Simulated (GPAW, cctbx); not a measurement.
## TiB2: deformation density and structure factors from DFT

Aim: compute the bonding part of the density of TiB2, find which reflections carry it, and see how it biases an ordinary refinement.

The structure was built from the AlB2 structure type, with a starting volume within about 10 % of a database entry's, and then relaxed; it need not be the stable form. All numbers below are calculated.

**1. Relax the structure**

The density hangs on the geometry, so cell and atoms are relaxed first, with the symmetry held. The cutoff is set higher than for the density because stress converges slowly with plane waves.

Settings: GPAW 26.7.0, PBE, 670 eV, 7×7×6 k-points (along the axes of the calculation cell), Fermi–Dirac width 0.1 eV, BFGS to 0.03 eV/Å.

```text
cell
1.0
     3.041569018    0.000000000    0.000000000
    -1.520784509    2.634076037    0.000000000
     0.000000000    0.000000000    3.345080153
Ti B
1 2
Direct
0.000000000 0.000000000 0.000000000
0.333333333 0.666666667 0.500000000
0.666666667 0.333333333 0.500000000
```

```console
$ OMP_NUM_THREADS=1 gpaw python run.py > gpaw.log
```

```text
BFGS:    0      -23.208720        0.881271
BFGS:    1      -23.220495        0.775612
BFGS:    2      -23.250072        0.205894
BFGS:    3      -23.251621        0.166853
BFGS:    4      -23.255898        0.033110
BFGS:    5      -23.255819        0.005424
cell  3.0334 3.0334 3.2233  90.00 90.00 120.00
volume 25.686 A^3, largest force 0.000 eV/A, largest stress 0.10 GPa
```

After 5 steps the volume has changed by -4.2 % and the energy by -0.047 eV; the largest stress left is 0.10 GPa. It took 90 s on 1 core of Intel(R) Xeon(R) Processor @ 2.80GHz (Skylake/Cascade Lake) (shared host), peak memory 0.22 GiB.

Relaxed structure: P6/mmm (no. 191), a = 3.0334 Å, b = 3.0334 Å, c = 3.2233 Å, α = 90.00°, β = 90.00°, γ = 120.00°.

| atom | mult. | x | y | z |
| --- | --- | --- | --- | --- |
| Ti1 | 1 | 0 | 0 | 0 |
| B1 | 2 | 1/3 | 2/3 | 1/2 |

**2. The all-electron density**

X-rays see the whole electron density, so the PAW density is rebuilt with its core regions. Subtracting spherical free atoms from the same code cancels the cores and leaves the deformation density Δρ, the part due to bonding.

Settings: PBE, 550 eV, 9×9×7 k-points (along the axes of the calculation cell), Fermi–Dirac width 0.1 eV; primitive cell of 3 atoms.

```console
$ OMP_NUM_THREADS=1 gpaw python run.py > gpaw.log
```

```text
|iter:   1|       0s |  -24.979464 | +0.22 |       |
|iter:   2|       3s |  -24.424599 | -1.82 | -0.93 |
|iter:   3|       5s |  -23.231100 | -0.54 | -1.00 |
...
|iter:   7|      15s |  -23.215687c| -4.95 | -3.16 |
|iter:   8|      18s |  -23.215688c| -6.95 | -4.16c|
|iter:   9|      20s |  -23.215688c| -7.91c| -4.69c|
```

```text
grid (36, 36, 36)  electrons 32.000  moved by bonding 0.414 e
deformation density beyond 0.5 A of the nuclei: max 0.157, min -0.099 e/A^3
atom        x       y       z   Voronoi charge  moment
Ti1    0.0000  0.0000  0.0000      0.339       0.00
B 2    0.3333  0.6667  0.5000     -0.169       0.00
B 3    0.6667  0.3333  0.5000     -0.169       0.00
mean inner potential of superposed free atoms 26.293 V
total magnetic moment 0.000 muB
```

Deformation density in a plane through the shortest contact of the B atom at the origin, in 0.01 e/Å³ (clipped at ±99); x from -1.6 to 3.4 Å, y from 2.4 down to -2.4 Å:

```text
 -1  -1   5  13  14   4  -1   2   2  -1   4  14  13   5  -1  -1
  5   0   4  12  10   4  -1  -3  -3  -1   4  10  11   4   0   5
 14   .   .   .   0  -1  -3  -5  -5  -3  -1   0   .   .   .  14
  9   4   .   .   5   2  -2  -4  -4  -2   2   5   .   .   4   9
  1  -1   4  14  14   5  -1  -1  -1  -1   5  14  14   4  -1   1
 -3  -2   3   8  11   .   1   7   7   1   .  11   8   3  -2  -3
 -5  -3  -1  -1   .   .   .  14  14   .   .   .  -1  -1  -3  -5
 -3  -2   3   8  11   .   1   7   7   1   .  11   8   3  -2  -3
  1  -1   4  14  14   5  -1  -1  -1  -1   5  14  14   4  -1   1
  9   4   .   .   5   2  -2  -4  -4  -2   2   5   .   .   4   9
 14   .   .   .   0  -1  -3  -5  -5  -3  -1   0   .   .   .  14
  5   0   4  11  10   4  -1  -3  -3  -1   4  10  12   4   0   5
 -1  -1   5  13  14   4  -1   2   2  -1   4  14  13   5  -1  -1
```

Atoms in or within 0.15 Å of the plane: B (2.6, -1.5), B (2.6, 1.5), B (0.0, 0.0), B (1.8, 0.0), B (-0.9, -1.5), B (-0.9, 1.5) Å. Dots mark points within about 0.45 Å of a nucleus; large values next to them are atomic features.

B gains most (-0.17 e) and Ti loses most (+0.34 e), as electronegativity suggests. Such charges fall far short of formal ones, since overlapping free atoms already put density on their neighbours. Along the shortest contact from the B atom at the map's origin, B–B at 1.75 Å, Δρ is +0.16 e/Å³ at the midpoint: a bond charge, the mark of covalency. At the midpoints of other shortest contacts it is -0.01 (Ti–B, 2.38 Å) and -0.01 (Ti–Ti, 3.03 Å) e/Å³. Point values carry grid noise of about 0.01 e/Å³. The run needed 9 iterations, 32 s.

**3. From the density to structure factors**

The Fourier components of Δρ, added to those of the free atoms, give the static X-ray structure factors; the Mott–Bethe relation turns them into the Fourier components V of the potential that fast electrons feel.

```text
static structure factors of the conventional cell: F in electrons, V (Mott-Bethe) in volts
   h  k  l      d  |F| table  |F| free   |F| DFT   change   |V| free  |V| DFT  change %
   0  0  1  3.2233    10.978    10.949    10.568   -0.381     1.949    2.655     36.2
   1  0  0  2.6270    13.539    13.480    13.181   -0.299     4.335    4.703      8.5
   1  0  1  2.0364    16.993    16.958    16.990    0.032     7.430    7.407     -0.3
   0  0  2  1.6117    16.801    16.800    16.825    0.025     7.045    7.034     -0.2
   1  1  0  1.5167    16.165    16.169    16.066   -0.103     6.498    6.541      0.7
   1  0  2  1.3737     9.870     9.874     9.856   -0.019     2.400    2.406      0.3
   1  1  1  1.3724     8.104     8.106     8.143    0.037     1.309    1.296     -1.0
   2  0  0  1.3135     9.540     9.551     9.643    0.092     2.293    2.265     -1.2
   2  0  1  1.2164    12.292    12.310    12.231   -0.079     3.879    3.899      0.5
   1  1  2  1.1045    13.057    13.075    13.094    0.018     4.120    4.116     -0.1
   0  0  3  1.0744     6.514     6.550     6.488   -0.063     1.123    1.136      1.1
   2  0  2  1.0182     7.729     7.763     7.784    0.020     1.709    1.705     -0.2
   1  0  3  0.9945    10.628    10.650    10.661    0.010     2.885    2.884     -0.1
   2  1  0  0.9929     7.569     7.603     7.569   -0.034     1.653    1.659      0.4
```

The largest X-ray change is -0.38 e on 001, 3.5 % of |F|. For electrons V goes as (Z − F)/g², so a change of F counts against Z − F, which is small at low angle and wherever the atoms' terms cancel: |V| of 001 moves by +36.2 % (1.95 to 2.65 V) against -3.5 % in |F|. The last three rows change by 0.03 e or less, against 0.38 e at the top: the effect is concentrated at low angle. The tabulated Hartree–Fock atoms differ from the free DFT atoms by up to 0.06 e, so the choice of reference atom matters too.

**4. Which functional?**

The same geometry is run with other functionals, to see whether the bonding signal is larger than the spread between approximations. Free atoms are LDA for LDA and PBE otherwise; meta-GGAs and hybrids keep PBE cores. Any other changed setting is in the row's label.

```
                run  ΔF 001 (e)  ΔF 100 (e)  ΔF 110 (e)  q(B) (e)  moved (e)  time
                PBE      -0.381      -0.299      -0.103    -0.169      0.414  32 s
                LDA      -0.391      -0.297      -0.100    -0.167      0.413  25 s
               SCAN      -0.393      -0.324      -0.124    -0.181      0.448  70 s
PBE 2×2×1 (unsound)      -0.500      -0.141      -0.085    -0.130      0.485   8 s
```

At the base's settings ΔF(001) spans -0.393 to -0.381 e, a spread of 3 % of the PBE value; over the three listed reflections the spread is at most 23 %, so sign and size hold across the functionals. The run marked unsound (k-mesh far too coarse) misses ΔF(001) by 0.119 e. Times are from shared hosts.

**5. What a spherical-atom refinement makes of it**

Routine crystallography fits spherical atoms. To see the bias, intensities are simulated from tabulated atoms plus the DFT change ΔF, so that bonding alone can misfit (1202 reflections of the full sphere, merged to the counts below, to 0.45 Å, 1.5 % proportional noise plus counting noise, assumed isotropic U as listed, Δρ smeared by the mean U) and refined with cctbx over different ranges.

| range | data | R1 | GooF | U Ti1 (true 0.0087) | U B1 (true 0.0126) | largest shift (Å) | Δρ max, min (e/Å³) |
| --- | --- | --- | --- | --- | --- | --- | --- |
| all data | 86 | 0.0048 | 1.35 | 0.0087 | 0.0128 | 0.0000 | 0.17, -0.23 |
| low resolution, d > 0.84 | 19 | 0.0082 | 2.50 | 0.0086 | 0.0126 | 0.0000 | 0.14, -0.13 |
| high order, d < 0.75 | 62 | 0.0023 | 0.84 | 0.0087 | 0.0128 | 0.0000 | 0.05, -0.10 |
| occupancies free, d > 0.7 | 29 | 0.0061 | 2.01 | 0.0087 | 0.0134 | 0.0000 | 0.16, -0.13 |

With all data GooF is 1.35, so the misfit of spherical atoms stands above the noise; the top residual peak lies 0.88 Å from B and 0.88 Å from B, between them. No U is off by more than 3 s.u. at low resolution. Symmetry fixes every coordinate, so the shifts are zero by construction. With Ti1 held at 1 and the scale free, the other occupancies refine to B1 1.014(0.011), within three s.u. of full.

**6. Answer**

Bonding moves 0.41 e in the primitive cell of TiB2 and changes the structure factors of the conventional cell in the table above by at most 0.38 e (001, 3.5 %). The shortest bond, B–B, has Δρ = +0.16 e/Å³ at its midpoint, a covalent bond charge. At the base's settings ΔF(001) spans -0.393 to -0.381 e, a spread of 3 % of the PBE value; over the three listed reflections the spread is at most 23 %, so sign and size hold across the functionals. With all data GooF is 1.35, so the misfit of spherical atoms stands above the noise. Limits: static density, frozen cores, no spin–orbit coupling.

[Outputs are excerpts: Python notices, other lines and further rows are left out; steps that failed or that the build refused (PBEsol, TPSS) are not shown.]

[Logs are printed without paths, hosts, clocks, repeated set-up lines and the standing remarks that a program may print on its own settings, such as how far it seeks lower states.]
